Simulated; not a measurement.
# Stack of 1T-BiTeI under honeycomb InAs, shifted by a third of the diagonal in a perpendicular field

Wanted: the out-of-plane response of the stack of 1T-BiTeI under honeycomb InAs, shifted by a third of the diagonal. A positive field points along +c.

Program: an electronic-structure code. Level of theory: plane-wave DFT, LDA, built-in PAW. Results are calculated unless marked as measured.

### 1. Set-up

The cell holds 5 atoms: 1 I, 1 Bi, 1 Te, 1 As and 1 In. Cell: a = 4.369 Å, b = 4.369 Å, c = 45.036 Å, α = 90.0°, β = 90.0°, γ = 120.0°. Regions: layer 1: 1T-BiTeI, 3 atoms (1 I, 1 Bi and 1 Te); layer 2: honeycomb InAs, 2 atoms (1 As and 1 In). Vacuum lies along c.

### 2. Relaxation

The starting cell is a guess, so the in-plane lattice and the atoms are relaxed first, with the slab cut off from its images along the normal.

Input file input.yaml:

```yaml
crystal:
  lattice:
    - [4.368625, 0.0, 0.0]
    - [-2.1843125, 3.7833402296, 0.0]
    - [0.0, 0.0, 45.0356481404]
  atoms:
    - { symbol: I, position: [0.6666666667, 0.3333333333, 0.4218880106] }
    - { symbol: Bi, position: [0.0, 0.0, 0.4593042052] }
    - { symbol: Te, position: [0.3333333333, 0.6666666667, 0.4935123409] }
    - { symbol: As, position: [0.0, 0.0, 0.5634569322] }
    - { symbol: In, position: [0.6666666667, 0.3333333333, 0.5781119894] }
  periodic: [true, true, false]
kpoints:
  mp_grid: { grid: [12, 12, 1] }
hamiltonian:
  xc: lda
scf:
  occupations: { method: fermi_dirac, width: 0.05 }
  convergence: { dr2_threshold: 1.0e-09 }
relax:
  f_tol: 0.004
  max_steps: 90
  cell: {}
output:
  write_potential: true
  write_density: true
  volumetric_format: npy
```

Run with:

```
$ dft run input.yaml --threads 4 --pin off --max-ram 6144MiB --backend cpu --events-out ev --progress --plain --runs-dir out
```

Numbers of over 12 decimals in the logs are rounded to 6 here.

The log of the run:

```text
Warning: relax.cell: scf.convergence.dr2_threshold = 1e-9 eV is looser than the 1.72287068503e-10 eV advised for a relaxation that steers and ends on the stress (1e-10 eV for each atom of the cell: 5, times the square of relax.cell.stress_2d_tol = 0.05 N/m over 17.0 Å (the atoms' height at the walk's start and 5 Å past either face), 2.935e-2 GPa, over a crystal's default 0.05). What an SCF threshold leaves in a stress goes as its square root, and in the free energy as the threshold itself, and one threshold admits the most on a small cell: [figures from the program's tests cut] Set scf.convergence.dr2_threshold to 1.72287068503e-10 eV or tighter. [rest of the remark cut]
Engine: dft, aarch64-unknown-linux-gnu
Pseudopotentials: kind: paw
Pseudopotential: I, paw, valence charge 17, recommended cutoff 420 eV (normal), I.paw
Pseudopotential: Bi, paw, valence charge 15, recommended cutoff 420 eV (normal), Bi.paw
Pseudopotential: Te, paw, valence charge 16, recommended cutoff 420 eV (normal), Te.paw
Pseudopotential: As, paw, valence charge 15, recommended cutoff 420 eV (normal), As.paw
Pseudopotential: In, paw, valence charge 13, recommended cutoff 420 eV (normal), In.paw
Functional definition: SPW92
  exchange = slater_x
  correlation = pw_c
Crystal: 5 atoms, lattice volume = 744.349 Å³
Basis set: ecut = 420 eV, 14653 PW (Γ)
Bands: 46, of which v1, the nominal top of the filled ones, is band 38 counted from 1 (37 counted from 0)
Symmetry: 6 space group operations
Space group: P3m1 (ITA 156), of the structure as read, at distance tolerance 9.1e-5 Å
k-points: 19 of 144 (time reversal used)
Non-local potential: I, projectors of the file, l = 0: 2, l = 1: 2, l = 2: 2, l = 3: 2
Non-local potential: Bi, projectors of the file, l = 0: 2, l = 1: 2, l = 2: 2, l = 3: 2
Non-local potential: Te, projectors of the file, l = 0: 2, l = 1: 2, l = 2: 2, l = 3: 2
Non-local potential: As, projectors of the file, l = 0: 2, l = 1: 2, l = 2: 3, l = 3: 1
Non-local potential: In, projectors of the file, l = 0: 2, l = 1: 2, l = 2: 2, l = 3: 2
PAW form: soft (Blöchl's): semilocal exchange-correlation on the pseudo side does not see the compensation charge
PAW frozen core: I, regenerated for the run's functional, and the local potential with it (the file was generated under x = pbe(κ = 0.804, μ = 0.219515), c = pbe(β = 0.066725))
PAW frozen core: Bi, regenerated for the run's functional, and the local potential with it (the file was generated under x = pbe(κ = 0.804, μ = 0.219515), c = pbe(β = 0.066725))
PAW frozen core: Te, regenerated for the run's functional, and the local potential with it (the file was generated under x = pbe(κ = 0.804, μ = 0.219515), c = pbe(β = 0.066725))
PAW frozen core: As, regenerated for the run's functional, and the local potential with it (the file was generated under x = pbe(κ = 0.804, μ = 0.219515), c = pbe(β = 0.066725))
PAW frozen core: In, regenerated for the run's functional, and the local potential with it (the file was generated under x = pbe(κ = 0.804, μ = 0.219515), c = pbe(β = 0.066725))
PAW one-centre angular grid: I, 590 points (default); XC on 64 Gauss nodes
PAW one-centre angular grid: Bi, 590 points (default); XC on 64 Gauss nodes
PAW one-centre angular grid: Te, 590 points (default); XC on 64 Gauss nodes
PAW one-centre angular grid: As, 590 points (default); XC on 64 Gauss nodes
PAW one-centre angular grid: In, 590 points (default); XC on 64 Gauss nodes
Initial density: superposition of atomic densities (neutral atoms: chi_scale 0, normalization atom), corrected by the library's trained network
Initial wavefunctions: pseudopotential atomic-orbital guess
Functional: x = slater, c = lda
SCF iter   1: F=—  HF=-36499.777750 eV  |F-HF|=—  |Δ(HF+E_count)|=         —  Δρ=2.69e-3  dr2=7.07e-2  ethr=1.77e-3  ⟨swp⟩=18.5  Hψ=5983  notcnv=0  defer=4
preconditioner: auto → LDOS  [insulator: Δε(μ)=0.221 eV  Ē_g=11.168 eV  σ=0.050 eV  W_gap=0.77  n_scr=104 (ndim 8)  ℏωp=8.2 eV  f_vac=0.757  D(μ)=0.09/eV (n_scr^D=2)  ε∞_Penn≈1.5  β→1.0]
SCF iter   2: F=—  HF=-36499.813053 eV  |F-HF|=—  |Δ(HF+E_count)|=   3.53e-2  Δρ=2.29e-3  dr2=2.97e-1  ethr=9.30e-5  ⟨swp⟩=5.0  Hψ=2423  notcnv=0  defer=47
preconditioner: auto → Resta (q_TF=auto, 1.865 Å⁻¹)  ε∞=1.5  [insulator: Δε(μ)=0.374 eV  Ē_g=11.219 eV  σ=0.050 eV  W_gap=0.95  n_scr=104 (ndim 8)  ℏωp=8.2 eV  f_vac=0.756  D(μ)=0.02/eV (n_scr^D=0)  ε∞_Penn≈1.5  vacuum switching on, ρ_ref=9.1e-3 e/Å³  β→0.5]
SCF iter   3: F=—  HF=-36499.772047 eV  |F-HF|=—  |Δ(HF+E_count)|=   4.10e-2  Δρ=1.08e-3  dr2=1.28e-1  ethr=9.30e-5  ⟨swp⟩=5.4  Hψ=2263  notcnv=0  defer=48
SCF iter   4: F=—  HF=-36499.761551 eV  |F-HF|=—  |Δ(HF+E_count)|=   1.05e-2  Δρ=4.75e-4  dr2=1.70e-3  ethr=9.30e-5  ⟨swp⟩=3.3  Hψ=1349  notcnv=0  defer=49
SCF iter   5: F=—  HF=-36499.761319 eV  |F-HF|=—  |Δ(HF+E_count)|=   2.33e-4  Δρ=1.92e-4  dr2=2.33e-4  ethr=2.24e-6  ⟨swp⟩=3.0  Hψ=1360  notcnv=0  defer=48
SCF iter   6: F=—  HF=-36499.761420 eV  |F-HF|=—  |Δ(HF+E_count)|=   1.02e-4  Δρ=6.65e-5  dr2=8.84e-5  ethr=3.07e-7  ⟨swp⟩=2.6  Hψ=1559  notcnv=0  defer=48
SCF iter   7: F=—  HF=-36499.761418 eV  |F-HF|=—  |Δ(HF+E_count)|=   2.23e-6  Δρ=2.47e-5  dr2=3.99e-6  ethr=1.16e-7  ⟨swp⟩=2.7  Hψ=1091  notcnv=0  defer=48
SCF iter   8: F=—  HF=-36499.761562 eV  |F-HF|=—  |Δ(HF+E_count)|=   1.44e-4  Δρ=7.03e-6  dr2=6.00e-7  ethr=5.25e-9  ⟨swp⟩=3.0  Hψ=1741  notcnv=0  defer=48
SCF iter   9: F=—  HF=-36499.761562 eV  |F-HF|=—  |Δ(HF+E_count)|=   1.92e-8  Δρ=2.21e-6  dr2=4.42e-8  ethr=7.90e-10  ⟨swp⟩=2.6  Hψ=1638  notcnv=0  defer=48
SCF iter  10: F=—  HF=-36499.761562 eV  |F-HF|=—  |Δ(HF+E_count)|=   4.61e-8  Δρ=5.46e-7  dr2=3.55e-9  ethr=5.82e-11  ⟨swp⟩=2.9  Hψ=1707  notcnv=0  defer=48
SCF iter  11: F=-36499.761562 eV  HF=-36499.761562 eV  |F-HF|=4.37e-11  |Δ(HF+E_count)|=  8.08e-10  Δρ=1.78e-7  dr2=3.92e-10  ethr=1.32e-12  ⟨swp⟩=11.9  Hψ=6397  notcnv=0
SCF 1 converged in 11 iterations: F = -36499.761562 eV  dr2 = 3.92e-10
  greatest PAW one-centre occupation: 1.000 electrons in one spin orbital (limit 2), on the I atom at site 0 (counted from 0), in its partial waves of l = 2
relax step   1: F+E_penalty+E_count = -36499.76156198 eV  Δ(F+E_penalty+E_count) = +0.000e0 eV  max|allowed force component| = 1.491e0 eV/Å  Δτ_max = 0.0000 Å  P = +0.978 N/m  Ω = 744.349 Å³  fix = [c, alpha, beta]  reactions: c +0.000 N/m  (11 SCF iters, accepted)
Crystal: 5 atoms, lattice volume = 743.642 Å³
Initial density: handed on by an earlier stage of this run
Initial wavefunctions: those handed on with the density
[...]
SCF iter   8: F=—  HF=-36500.103843 eV  |F-HF|=—  |Δ(HF+E_count)|=   1.39e-4  Δρ=1.02e-5  dr2=6.41e-7  ethr=7.22e-9  ⟨swp⟩=3.0  Hψ=1320  notcnv=0  defer=45
SCF iter   9: F=—  HF=-36500.103843 eV  |F-HF|=—  |Δ(HF+E_count)|=   8.39e-9  Δρ=2.06e-6  dr2=3.16e-8  ethr=8.43e-10  ⟨swp⟩=2.9  Hψ=1361  notcnv=0  defer=45
SCF iter  10: F=—  HF=-36500.103843 eV  |F-HF|=—  |Δ(HF+E_count)|=   3.81e-9  Δρ=6.78e-7  dr2=2.72e-9  ethr=4.15e-11  ⟨swp⟩=3.1  Hψ=1633  notcnv=0  defer=45
SCF iter  11: F=-36500.103843 eV  HF=-36500.103843 eV  |F-HF|=4.66e-10  |Δ(HF+E_count)|=   1.29e-9  Δρ=1.66e-7  dr2=5.68e-10  ethr=1.32e-12  ⟨swp⟩=11.6  Hψ=6316  notcnv=0
SCF 3 converged in 11 iterations: F = -36500.103843 eV  dr2 = 5.68e-10
relax step   3: F+E_penalty+E_count = -36500.10384326 eV  Δ(F+E_penalty+E_count) = -4.465e-2 eV  max|allowed force component| = 1.177e-1 eV/Å  Δτ_max = 0.1488 Å  P = -0.441 N/m  Ω = 723.092 Å³  energy of the carried Pulay correction = +8.802e-4 eV  fix = [c, alpha, beta]  reactions: c -0.000 N/m  (11 SCF iters, accepted)
[...]
relax step   4: F+E_penalty+E_count = -36500.11613754 eV  Δ(F+E_penalty+E_count) = -1.229e-2 eV  max|allowed force component| = 5.470e-2 eV/Å  Δτ_max = 0.1264 Å  P = -0.301 N/m  Ω = 715.490 Å³  energy of the carried Pulay correction = +1.201e-3 eV  fix = [c, alpha, beta]  reactions: c -0.000 N/m  (11 SCF iters, accepted)
[...]
relax step   5: F+E_penalty+E_count = -36500.11725600 eV  Δ(F+E_penalty+E_count) = -1.118e-3 eV  max|allowed force component| = 5.474e-3 eV/Å  Δτ_max = 0.0122 Å  P = -0.019 N/m  Ω = 712.727 Å³  energy of the carried Pulay correction = +1.319e-3 eV  fix = [c, alpha, beta]  reactions: c -0.000 N/m  (9 SCF iters, accepted)
[...]
relax step   6: F+E_penalty+E_count = -36500.11726675 eV  Δ(F+E_penalty+E_count) = -1.075e-5 eV  max|allowed force component| = 2.738e-4 eV/Å  Δτ_max = 0.0015 Å  P = +0.000 N/m  Ω = 712.689 Å³  energy of the carried Pulay correction = +1.320e-3 eV  fix = [c, alpha, beta]  reactions: c +0.000 N/m  (7 SCF iters, accepted)
Initial wavefunctions: pseudopotential atomic-orbital guess (no wavefunctions were taken with the density)
iter 1 solved again at ethr=2.44e-6 eV; its pass at ethr=3.10e-3 eV (dr2=1.85e-3 eV) is discarded
SCF iter   1: F=—  HF=-36500.116152 eV  |F-HF|=—  |Δ(HF+E_count)|=         —  Δρ=2.26e-5  dr2=6.39e-7  ethr=2.44e-6  ⟨swp⟩=4.9  Hψ=8361  notcnv=0
eigensolver tolerance schedule: the retry pair's looser diagonalisation over-reported the residual by 2896.22 of it (diagonalisation noise at an unbounded share of the residual, at the tolerance the schedule requests for it); recorded, not acted on — ethr = c·dr2/N_el stays at c = 1.0e-1
SCF iter   2: F=—  HF=-36500.115980 eV  |F-HF|=—  |Δ(HF+E_count)|=   1.72e-4  Δρ=1.11e-5  dr2=1.88e-7  ethr=8.41e-10  ⟨swp⟩=5.7  Hψ=2943  notcnv=0
SCF iter   3: F=—  HF=-36500.115980 eV  |F-HF|=—  |Δ(HF+E_count)|=   3.80e-8  Δρ=3.06e-6  dr2=5.27e-7  ethr=2.47e-10  ⟨swp⟩=2.6  Hψ=1662  notcnv=0
SCF iter   4: F=—  HF=-36500.115980 eV  |F-HF|=—  |Δ(HF+E_count)|=   1.03e-8  Δρ=2.68e-6  dr2=8.84e-7  ethr=2.47e-10  ⟨swp⟩=3.6  Hψ=1711  notcnv=0
SCF iter   5: F=—  HF=-36500.115980 eV  |F-HF|=—  |Δ(HF+E_count)|=   5.41e-8  Δρ=1.24e-6  dr2=1.08e-7  ethr=2.47e-10  ⟨swp⟩=1.5  Hψ=950  notcnv=0
SCF iter   6: F=—  HF=-36500.115980 eV  |F-HF|=—  |Δ(HF+E_count)|=   7.36e-9  Δρ=5.39e-7  dr2=8.49e-9  ethr=1.42e-10  ⟨swp⟩=1.3  Hψ=912  notcnv=0
SCF iter   7: F=-36500.115980 eV  HF=-36500.115980 eV  |F-HF|=2.91e-11  |Δ(HF+E_count)|=  2.91e-11  Δρ=1.78e-7  dr2=2.22e-10  ethr=1.32e-12  ⟨swp⟩=16.0  Hψ=7379  notcnv=0
SCF 7 converged in 7 iterations: F = -36500.115980 eV  dr2 = 2.22e-10
relax step   7: F+E_penalty+E_count = -36500.11597996 eV  Δ(F+E_penalty+E_count) = +1.287e-3 eV  max|allowed force component| = 3.353e-4 eV/Å  Δτ_max = 0.0000 Å  P = -0.002 N/m  Ω = 712.689 Å³  fix = [c, alpha, beta]  reactions: c -0.000 N/m  stress off target by 1.93e-3 N/m on what of the cell is left free  SCF on the basis re-selected at this cell (its energy is not comparable with the rows above)  (7 SCF iters)
basis re-selected at this cell: Δ(F+E_penalty+E_count) = +1.287e-3 eV, ΔP = -0.002 N/m vs the last step (what re-selecting the basis moved, of the pressure what is left beyond the Pulay correction that the steps carried, after the strain that the cell walked since its last selection, with what the two solves' SCF thresholds leave and, on support functions, any second-order correction that the steps lacked; it is no m [...]
WARN: The output density's exchange-correlation potential varies sharply where the density is thin. Do not read a vacuum level from v_tot or v_xc, or from such a field of the output density. On a cell that repeats whose density bears no net charge and no dipole along the vacuum's axis use v_es (v_loc + v_h of the components); under efield.dipole_correction with no amplitude use v_es + v_field, which holds any externa [...]
SCF converged after 7 iterations
Free energy (F): -36500.115980 eV
Harris-Foulkes:  -36500.115980 eV  (|F-HF|=2.91e-11)
Internal energy: -36500.115978 eV  (E = F + TS)
E sigma→0 (E₀):  -36500.115979 eV
Entropy (-TS):   -0.000002 eV (-0.000 meV/atom)
Fermi energy:    -4.658455 eV
--- Per-component energies (eV) ---
  E_band       = -2044.077623
  E_kinetic    = 1021.134490
  E_local      = -274025.201661  (includes V_loc(G=0)·N_el)
  E_nonlocal   = -121.181737
  E_hartree    = 136402.476046
  E_xc         = -694.453327
  E_vxc        = -558.962524  (∫ρ·V_xc dr)
  E_paw        = -25289.878048  (= ΣΔE_a)
  E_vpaw       = -1164.819016  (= ΣTr[D̂ρ^β])
  E_aug_tail   = -0.000621  (compensation charges beyond the density's cutoff)
  E_ewald      = 126203.174122
  E_core_change = 3.814758  (= ΣΔE_core)
  E_smearing   = -0.000002  (= −TS)
  E_closure    = -0.000000  (closes the sum)
  Σ components = -36500.115980   (vs F -36500.115980, Δ=0.00e0)
--- Forces (eV/Å), atoms counted from 1 ---
  atom   1  I      0.00000000     0.00000000    -0.00014380
  atom   2  Bi    -0.00000000     0.00000000    -0.00041944
  atom   3  Te     0.00000000    -0.00000000     0.00022210
  atom   4  As     0.00000000     0.00000000    -0.00006402
  atom   5  In     0.00000000    -0.00000000    -0.00001535
  max |Σ_I F_I| component: 4.21e-4 eV/Å
--- 2D stress c σ (N/m, compression-positive) ---
       -0.001931      -0.000000       0.000000
       -0.000000      -0.001931       0.000000
        0.000000       0.000000      -0.000000
  P = ½ c Tr σ = -0.0019 N/m
--- Band table (eV; the first three rows and the last of 19) ---
  k-point 0: bands = [... 34 lower, -5.9493, -5.9493, -5.4205, -5.4205, -4.1948, -3.7015, -3.2724, -3.2724, ... 4 higher]
  k-point 1: bands = [... 34 lower, -6.0485, -5.9751, -5.5241, -5.3303, -3.8619, -3.4815, -3.1530, -3.0553, ... 4 higher]
  k-point 2: bands = [... 34 lower, -6.1023, -6.0963, -5.7514, -5.4424, -3.6286, -3.0679, -2.8800, -2.4428, ... 4 higher]
  k-point 18: bands = [... 34 lower, -6.9306, -6.6599, -6.5238, -5.1915, -3.8895, -2.4551, -2.3490, -1.7004, ... 4 higher]
  the weakly bound empty levels are not read free of the cell's end (no_gap_told)
--- Relaxed structure (6 steps of the walk, 6 accepted, 1 SCFs on fresh bases) ---
  F+E_penalty+E_count = -36500.11597996 eV   max|allowed force component| = 3.353e-4 eV/Å   (the final SCF, on the basis selected at the relaxed cell)
  cell:  # Å, volume = 712.6894 Å³
    - [4.274710, -3.475569025956333e-18, 0]
    - [-2.137355, 3.702007, 0]
    - [0, 0, 45.0356481404]
  atoms:
    - { symbol: I, position: [0.666667, 0.333333, 0.415489] }
    - { symbol: Bi, position: [-2.4301039969279636e-17, -1.4802973661453333e-17, 0.460920] }
    - { symbol: Te, position: [0.333333, 0.666667, 0.499249] }
    - { symbol: As, position: [-2.3575228794701532e-17, -1.4802973661453358e-17, 0.563170] }
    - { symbol: In, position: [0.666667, 0.333333, 0.577446] }
```

Run time: 2.4 min. Hardware: 4 threads of Arm Neoverse V1, shared host; peak memory 1.4 GiB.

The steps of the relaxation:

```csv
step,energy less that of the first step (eV),largest force component (eV/Å),volume (Å³)
1,0.0000,1.4906,744.35
2,-0.2976,0.3024,743.64
3,-0.3423,0.1177,723.09
4,-0.3546,0.0547,715.49
5,-0.3557,0.0055,712.73
6,-0.3557,0.0003,712.69
7*,-0.3544,0.0003,712.69
```

Relaxation steps marked * repeat the geometry before them on a plane-wave basis chosen anew for their cell, so energy and pressure can jump there.

The run keeps the 6 symmetry operations that it works with, so distortions that break them were not tested.

```csv
cell as run,before,after,change
a (Å),4.369,4.275,-2.1 %
b (Å),4.369,4.275,-2.1 %
```

The atoms that moved most (Å, along periodic axes as changes of fractional coordinates times the final cell, across vacuum about the mean position):

| atom | dx | dy | dz | length |
| --- | --- | --- | --- | --- |
| I1 | 0.000 | 0.000 | -0.288 | 0.288 |
| Te3 | 0.000 | 0.000 | 0.258 | 0.258 |
| Bi2 | 0.000 | 0.000 | 0.073 | 0.073 |
| In5 | 0.000 | 0.000 | -0.030 | 0.030 |
| As4 | 0.000 | 0.000 | -0.013 | 0.013 |

Final coordinates:

```xyz
5
Lattice="4.2747 0.0000 0.0000 -2.1374 3.7020 0.0000 0.0000 0.0000 45.0356" Properties=species:S:1:pos:R:3
I     2.1374    1.2340   18.7118
Bi    0.0000    0.0000   20.7578
Te    0.0000    2.4680   22.4840
As    0.0000    0.0000   25.3627
In    2.1374    1.2340   26.0057
```

The lattice constant a goes from 4.369 to 4.275 Å.

(Continued in part 2 of 4.)

[Logs are printed without paths, hosts, clocks, repeated set-up lines and the standing remarks that a program may print on its own settings, such as how far it seeks lower states.]

[Hosts, paths, dates, database ids (printed as entryN), source tags and the programs' standing remarks are cut or masked in the printed files.]

[Maps of the electrostatic potential energy from the program leave out the sawtooth potential of an applied field or a dipole correction, so their vacuum need not be flat; planar profiles and work functions include it.]
